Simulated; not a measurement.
# How the conductance of HfC/GaN/HfC changes with thickness

How fast does the current through HfC/GaN/HfC fall with each added layer? Both electrodes are HfC rock salt(111); the barrier is GaN wurtzite(0001) (whole bilayers). In the first transport cell, after relaxation, the nearest pair of electrode and barrier is C–N at 3.39 Å, at a slant, too long for a bond, at the lower face and C–N at 2.50 Å, along the normal, at the upper one. A gap without bonds adds to the barrier. All share a net of side 3.288 Å, which strains the lower electrode by +0.0 % and the barrier by +2.1 %, against typed lattice constants near PBE's. The first steps treat the bulk electrodes alone.

Main program and level: unnamed code; PBE DFT, plane waves, PAW files, in the first sound run; inputs show where later runs differ.

The structure was built from a prototype and need not be the compound's stable phase.

### 1. Starting point

Symmetry: Fm-3m, No. 225, cubic system. The conventional cell has a = 4.650 Å, b = 4.650 Å, c = 4.650 Å, α = 90.00°, β = 90.00°, γ = 90.00°. Hf has 6 C at 2.32 Å nearest. Nearest to C lie 6 Hf at 2.32 Å. Farther neighbours are not listed.

Structure file:

```cif
data_structure
_symmetry_space_group_name_H-M 'P 1'
_symmetry_Int_Tables_number 1
_cell_length_a 3.2880
_cell_length_b 3.2880
_cell_length_c 8.0541
_cell_angle_alpha 90.000
_cell_angle_beta 90.000
_cell_angle_gamma 120.000
_cell_volume 75.41
loop_
_atom_site_label
_atom_site_type_symbol
_atom_site_fract_x
_atom_site_fract_y
_atom_site_fract_z
_atom_site_occupancy
Hf1 Hf 0.00000 0.00000 0.00000 1
C2 C 0.33333 0.66667 0.16667 1
Hf3 Hf 0.66667 0.33333 0.33333 1
C4 C 0.00000 0.00000 0.50000 1
Hf5 Hf 0.33333 0.66667 0.66667 1
C6 C 0.66667 0.33333 0.83333 1
```

### 2. The strained electrode

The electrode is held to the junction's net and relaxed along the normal; its spacing is used for the ideal lead layers.

Input file input.yaml:

```yaml
crystal:
  lattice:
    - [3.288, 0.0, 0.0]
    - [-1.644, 2.8474915276, 0.0]
    - [0.0, 0.0, 8.0541160418]
  atoms:
    - { symbol: Hf, position: [0.0, 0.0, 0.0] }
    - { symbol: C, position: [0.3333333333, 0.6666666667, 0.1666666667] }
    - { symbol: Hf, position: [0.6666666667, 0.3333333333, 0.3333333333] }
    - { symbol: C, position: [0.0, 0.0, 0.5] }
    - { symbol: Hf, position: [0.3333333333, 0.6666666667, 0.6666666667] }
    - { symbol: C, position: [0.6666666667, 0.3333333333, 0.8333333333] }
kpoints:
  mp_grid: { grid: [12, 12, 4] }
scf:
  occupations: { method: fermi_dirac, width: 0.1 }
  max_iter: 150
hamiltonian:
  xc: pbe
relax:
  f_tol: 0.01
  max_steps: 40
  cell: { fix: [a, b, angles] }
```

Run with:

```bash
$ dft run input.yaml --threads 4 --pin off --max-ram 10240MiB --backend cpu --events-out ev --progress --plain --runs-dir out
```

Numbers of over 12 decimals in the logs are rounded to 6 here.

Output:

```text
Engine: dft, aarch64-unknown-linux-gnu
Pseudopotentials: kind: paw
Pseudopotential: Hf, paw, valence charge 26, recommended cutoff 420 eV (normal), Hf.paw
Pseudopotential: C, paw, valence charge 4, recommended cutoff 420 eV (normal), C.paw
Functional definition: PBE
  parameter kappa = 0.804
  parameter beta = 0.066725
  exchange = pbe_x(kappa = kappa, mu = beta*pi^2/3)
  correlation = pbe_c(beta = beta)
Crystal: 6 atoms, lattice volume = 75.407 Å³
Basis set: ecut = 420 eV, 1515 PW (Γ), exchange–correlation on 48×48×108 points (8 copies of the dense FFT grid, shifted against one another)
Bands: 54, of which v1, the nominal top of the filled ones, is band 45 counted from 1 (44 counted from 0)
Symmetry: 36 space group operations
Space group: R-3m (ITA 166), of the structure as read, at distance tolerance 4.2e-5 Å
k-points: 69 of 576
Non-local potential: Hf, projectors of the file, l = 0: 3, l = 1: 2, l = 2: 2, l = 3: 3
Non-local potential: C, projectors of the file, l = 0: 2, l = 1: 2, l = 2: 1
PAW form: soft (Blöchl's): semilocal exchange-correlation on the pseudo side does not see the compensation charge
PAW one-centre angular grid: Hf, 590 points (default); XC on 64 Gauss nodes
PAW one-centre angular grid: C, 110 points (default); XC on 64 Gauss nodes
Initial density: superposition of atomic densities (neutral atoms: chi_scale 0, normalization atom), corrected by the library's trained network
Initial wavefunctions: pseudopotential atomic-orbital guess
Functional: x = pbe(κ = 0.804, μ = 0.219515), c = pbe(β = 0.066725)
SCF iter   1: F=—  HF=-47922.440535 eV  |F-HF|=—  |Δ(HF+E_count)|=         —  Δρ=1.60e-3  dr2=1.94e-3  ethr=1.77e-3  ⟨swp⟩=4.9  Hψ=11092  notcnv=0  defer=11
preconditioner: auto → Kerker (q_TF=auto, 2.810 Å⁻¹)  [metal: Δε(μ)=0.088 eV  Ē_g=17.408 eV  σ=0.100 eV  W_gap=0.21  n_scr=36 (ndim 8)  ℏωp=39.2 eV  f_vac=0.000  D(μ)=0.78/eV (n_scr^D=2)]
SCF iter   2: F=—  HF=-47922.439902 eV  |F-HF|=—  |Δ(HF+E_count)|=   6.33e-4  Δρ=7.43e-4  dr2=2.37e-4  ethr=2.15e-6  ⟨swp⟩=2.5  Hψ=7687  notcnv=0  defer=27
SCF iter   3: F=—  HF=-47922.439960 eV  |F-HF|=—  |Δ(HF+E_count)|=   5.82e-5  Δρ=3.27e-4  dr2=3.18e-5  ethr=2.63e-7  ⟨swp⟩=2.1  Hψ=6371  notcnv=0  defer=27
SCF iter   4: F=—  HF=-47922.439999 eV  |F-HF|=—  |Δ(HF+E_count)|=   3.86e-5  Δρ=1.53e-4  dr2=9.31e-6  ethr=3.54e-8  ⟨swp⟩=3.1  Hψ=8040  notcnv=0  defer=27
SCF iter   5: F=—  HF=-47922.439999 eV  |F-HF|=—  |Δ(HF+E_count)|=   3.41e-7  Δρ=3.31e-5  dr2=4.13e-7  ethr=1.03e-8  ⟨swp⟩=2.1  Hψ=6785  notcnv=0  defer=27
SCF iter   6: F=—  HF=-47922.439999 eV  |F-HF|=—  |Δ(HF+E_count)|=   2.45e-7  Δρ=9.80e-6  dr2=5.46e-8  ethr=1.11e-10  ⟨swp⟩=7.5  Hψ=19771  notcnv=0
SCF iter   7: F=-47922.439999 eV  HF=-47922.439999 eV  |F-HF|=3.58e-8  |Δ(HF+E_count)|=   3.09e-8  Δρ=3.60e-6  dr2=8.81e-9  ethr=6.06e-11  ⟨swp⟩=5.0  Hψ=14008  notcnv=0
SCF 1 converged in 7 iterations: F = -47922.439999 eV  dr2 = 8.81e-9
  greatest PAW one-centre occupation: 0.998 electrons in one spin orbital (limit 2), on the Hf atom at site 4 (counted from 0), in its partial waves of l = 0
relax step   1: F+E_penalty+E_count = -47922.43999932 eV  Δ(F+E_penalty+E_count) = +0.000e0 eV  max|allowed force component| = 9.652e-28 eV/Å  Δτ_max = 0.0000 Å  P = +0.219 GPa  Ω = 75.407 Å³  fix = [a, b, alpha, beta, gamma]  reactions: a +0.217, b +0.217 GPa  (7 SCF iters, dr2 threshold 1.00e-7 eV, accepted)
Crystal: 6 atoms, lattice volume = 75.500 Å³
Initial density: handed on by an earlier stage of this run
Initial wavefunctions: those handed on with the density
iter 1 solved again at ethr=3.77e-8 eV; its pass at ethr=3.10e-3 eV (dr2=3.39e-5 eV) is discarded
SCF iter   1: F=—  HF=-47922.439793 eV  |F-HF|=—  |Δ(HF+E_count)|=         —  Δρ=1.94e-4  dr2=3.12e-5  ethr=3.77e-8  ⟨swp⟩=2.3  Hψ=15710  notcnv=0
preconditioner: auto → Kerker (q_TF=auto, 2.809 Å⁻¹)  [metal: Δε(μ)=0.086 eV  Ē_g=17.411 eV  σ=0.100 eV  W_gap=0.21  n_scr=36 (ndim 8)  ℏωp=39.2 eV  f_vac=0.000  D(μ)=0.79/eV (n_scr^D=2)]
SCF iter   2: F=—  HF=-47922.439823 eV  |F-HF|=—  |Δ(HF+E_count)|=   3.03e-5  Δρ=7.07e-5  dr2=3.16e-6  ethr=3.47e-8  ⟨swp⟩=2.0  Hψ=4960  notcnv=0
SCF iter   3: F=—  HF=-47922.439823 eV  |F-HF|=—  |Δ(HF+E_count)|=   3.20e-7  Δρ=2.75e-5  dr2=3.48e-7  ethr=3.51e-9  ⟨swp⟩=2.0  Hψ=6014  notcnv=0
SCF iter   4: F=—  HF=-47922.439823 eV  |F-HF|=—  |Δ(HF+E_count)|=   1.32e-7  Δρ=1.78e-5  dr2=1.89e-7  ethr=1.37e-10  ⟨swp⟩=5.7  Hψ=16308  notcnv=0
SCF iter   5: F=-47922.439823 eV  HF=-47922.439823 eV  |F-HF|=1.06e-8  |Δ(HF+E_count)|=   7.92e-9  Δρ=3.29e-6  dr2=8.97e-9  ethr=1.37e-10  ⟨swp⟩=4.7  Hψ=13617  notcnv=0
SCF 2 converged in 5 iterations: F = -47922.439823 eV  dr2 = 8.97e-9
relax step   2: F+E_penalty+E_count = -47922.43982290 eV  Δ(F+E_penalty+E_count) = +1.764e-4 eV  max|allowed force component| = 7.517e-28 eV/Å  Δτ_max = 0.0000 Å  P = -0.071 GPa  Ω = 75.500 Å³  energy of the carried Pulay correction = -1.391e-4 eV  fix = [a, b, alpha, beta, gamma]  (5 SCF iters, dr2 threshold 1.23e-7 eV, rejected (line search))
Crystal: 6 atoms, lattice volume = 75.443 Å³
iter 1 solved again at ethr=1.48e-8 eV; its pass at ethr=3.10e-3 eV (dr2=1.33e-5 eV) is discarded
SCF iter   1: F=—  HF=-47922.439932 eV  |F-HF|=—  |Δ(HF+E_count)|=         —  Δρ=1.20e-4  dr2=1.18e-5  ethr=1.48e-8  ⟨swp⟩=2.2  Hψ=15444  notcnv=0
preconditioner: auto → Kerker (q_TF=auto, 2.810 Å⁻¹)  [metal: Δε(μ)=0.087 eV  Ē_g=17.411 eV  σ=0.100 eV  W_gap=0.21  n_scr=36 (ndim 8)  ℏωp=39.2 eV  f_vac=0.000  D(μ)=0.79/eV (n_scr^D=2)]
SCF iter   2: F=—  HF=-47922.439972 eV  |F-HF|=—  |Δ(HF+E_count)|=   3.95e-5  Δρ=4.35e-5  dr2=1.18e-6  ethr=1.32e-8  ⟨swp⟩=2.0  Hψ=4921  notcnv=0
SCF iter   3: F=—  HF=-47922.439970 eV  |F-HF|=—  |Δ(HF+E_count)|=   1.09e-6  Δρ=1.62e-5  dr2=1.16e-7  ethr=1.32e-9  ⟨swp⟩=2.0  Hψ=6018  notcnv=0
SCF iter   4: F=—  HF=-47922.439970 eV  |F-HF|=—  |Δ(HF+E_count)|=   4.25e-8  Δρ=1.07e-5  dr2=6.71e-8  ethr=1.29e-10  ⟨swp⟩=2.1  Hψ=6855  notcnv=0
SCF iter   5: F=—  HF=-47922.439970 eV  |F-HF|=—  |Δ(HF+E_count)|=   1.92e-9  Δρ=1.96e-6  dr2=3.31e-9  ethr=7.45e-11  ⟨swp⟩=2.0  Hψ=4404  notcnv=0
SCF iter   6: F=—  HF=-47922.439970 eV  |F-HF|=—  |Δ(HF+E_count)|=  3.86e-10  Δρ=7.20e-7  dr2=3.72e-10  ethr=3.68e-12  ⟨swp⟩=2.1  Hψ=6979  notcnv=0
SCF iter   7: F=-47922.439970 eV  HF=-47922.439970 eV  |F-HF|=1.46e-11  |Δ(HF+E_count)|=  2.91e-11  Δρ=1.59e-7  dr2=1.78e-11  ethr=1.00e-12  ⟨swp⟩=6.2  Hψ=16975  notcnv=0
SCF 3 converged in 7 iterations: F = -47922.439970 eV  dr2 = 1.78e-11
relax step   3: F+E_penalty+E_count = -47922.43997038 eV  Δ(F+E_penalty+E_count) = +2.895e-5 eV  max|allowed force component| = 4.815e-29 eV/Å  Δτ_max = 0.0000 Å  P = +0.106 GPa  Ω = 75.443 Å³  energy of the carried Pulay correction = -5.392e-5 eV  fix = [a, b, alpha, beta, gamma]  reactions: a +0.159, b +0.159 GPa  (7 SCF iters, accepted)
Initial wavefunctions: pseudopotential atomic-orbital guess (no wavefunctions were taken with the density)
iter 1 solved again at ethr=1.29e-8 eV; its pass at ethr=3.10e-3 eV (dr2=1.16e-5 eV) is discarded
SCF iter   1: F=—  HF=-47922.440011 eV  |F-HF|=—  |Δ(HF+E_count)|=         —  Δρ=3.06e-6  dr2=1.13e-9  ethr=1.29e-8  ⟨swp⟩=4.5  Hψ=24841  notcnv=0
SCF iter   2: F=—  HF=-47922.440052 eV  |F-HF|=—  |Δ(HF+E_count)|=   4.03e-5  Δρ=1.55e-6  dr2=2.72e-10  ethr=1.25e-12  ⟨swp⟩=4.8  Hψ=12071  notcnv=0
SCF iter   3: F=-47922.440052 eV  HF=-47922.440052 eV  |F-HF|=8.73e-11  |Δ(HF+E_count)|=  8.37e-10  Δρ=5.34e-7  dr2=4.74e-11  ethr=1.00e-12  ⟨swp⟩=6.0  Hψ=19173  notcnv=0
SCF 4 converged in 3 iterations: F = -47922.440052 eV  dr2 = 4.74e-11
relax step   4: F+E_penalty+E_count = -47922.44005169 eV  Δ(F+E_penalty+E_count) = -8.131e-5 eV  max|allowed force component| = 2.068e-27 eV/Å  Δτ_max = 0.0000 Å  P = +0.107 GPa  Ω = 75.443 Å³  fix = [a, b, alpha, beta, gamma]  reactions: a +0.160, b +0.160 GPa  stress off target by 1.63e-3 GPa on what of the cell is left free  SCF on the basis re-selected at this cell (its energy is not comparable with the rows above)  (3 SCF iters)
basis re-selected at this cell: Δ(F+E_penalty+E_count) = -8.131e-5 eV, ΔP = +0.001 GPa vs the last step (what re-selecting the basis moved, of the pressure what is left beyond the Pulay correction that the steps carried, after the strain that the cell walked since its last selection, with what the two solves' SCF thresholds leave and, on support functions, any second-order correction that the steps lacked; it is no m [...]
SCF converged after 3 iterations
Free energy (F): -47922.440052 eV
Harris-Foulkes:  -47922.440052 eV  (|F-HF|=8.73e-11)
Internal energy: -47922.413067 eV  (E = F + TS)
E sigma→0 (E₀):  -47922.426559 eV
Entropy (-TS):   -0.026985 eV (-4.497 meV/atom)
Fermi energy:    20.124731 eV
--- Per-component energies (eV) ---
  E_band       = 334.168778
  E_kinetic    = 1534.107362
  E_local      = -14964.761910  (includes V_loc(G=0)·N_el)
  E_nonlocal   = -3650.861869
  E_hartree    = 7073.916773
  E_xc         = -1046.829826
  E_vxc        = -980.949111  (∫ρ·V_xc dr)
  E_paw        = -21080.077084  (= ΣΔE_a)
  E_vpaw       = 4248.801536  (= ΣTr[D̂ρ^β])
  E_aug_tail   = 0.000017  (compensation charges beyond the density's cutoff)
  E_ewald      = -15787.906531
  E_smearing   = -0.026985  (= −TS)
  E_closure    = 0.000000  (closes the sum)
  Σ components = -47922.440052   (vs F -47922.440052, Δ=0.00e0)
--- Forces (eV/Å), atoms counted from 1 ---
  atom   1  Hf    -0.00000000     0.00000000     0.00000000
  atom   2  C      0.00000000     0.00000000     0.00000000
  atom   3  Hf    -0.00000000     0.00000000    -0.00000000
  atom   4  C      0.00000000     0.00000000     0.00000000
  atom   5  Hf    -0.00000000     0.00000000    -0.00000000
  atom   6  C     -0.00000000     0.00000000    -0.00000000
  max |Σ_I F_I| component: 2.54e-27 eV/Å
--- Stress (GPa, compression-positive) ---
        0.159542       0.000000      -0.000000
       -0.000000       0.159542       0.000000
       -0.000000       0.000000       0.001627
  P = ⅓ Tr σ = 0.1069 GPa (1.069 kbar)
--- Relaxed structure (3 steps of the walk, 2 accepted, 1 SCFs on fresh bases) ---
  F+E_penalty+E_count = -47922.44005169 eV   max|allowed force component| = 2.068e-27 eV/Å   (the final SCF, on the basis selected at the relaxed cell)
  cell:  # Å, volume = 75.4431 Å³
    - [3.288000, 0, 0]
    - [-1.644000, 2.847492, 0]
    - [0, 0, 8.057960]
  atoms:
    - { symbol: Hf, position: [0, 0, 0] }
    - { symbol: C, position: [0.333333, 0.666667, 0.166667] }
    - { symbol: Hf, position: [0.666667, 0.333333, 0.333333] }
    - { symbol: C, position: [0, 0, 0.5] }
    - { symbol: Hf, position: [0.333333, 0.666667, 0.666667] }
    - { symbol: C, position: [0.666667, 0.333333, 0.833333] }
```

Wall time 11 s (4 threads of Arm Neoverse V2, shared host); peak memory 0.55 GiB.

Little changed from the start: no atom moved by 0.005 Å and no cell edge by 0.1 %.

Numbers from this step:

```yaml
free_energy: -47922.4401 eV
fermi_energy: 20.12 eV
pressure: 0.1069 GPa
```

[end of part 1 of 6]

[Logs are printed without paths, hosts, clocks, repeated set-up lines and the standing remarks that a program may print on its own settings, such as how far it seeks lower states.]

[Hosts, paths, dates, database ids (printed as entryN), source tags and the programs' standing remarks are cut or masked in the printed files.]
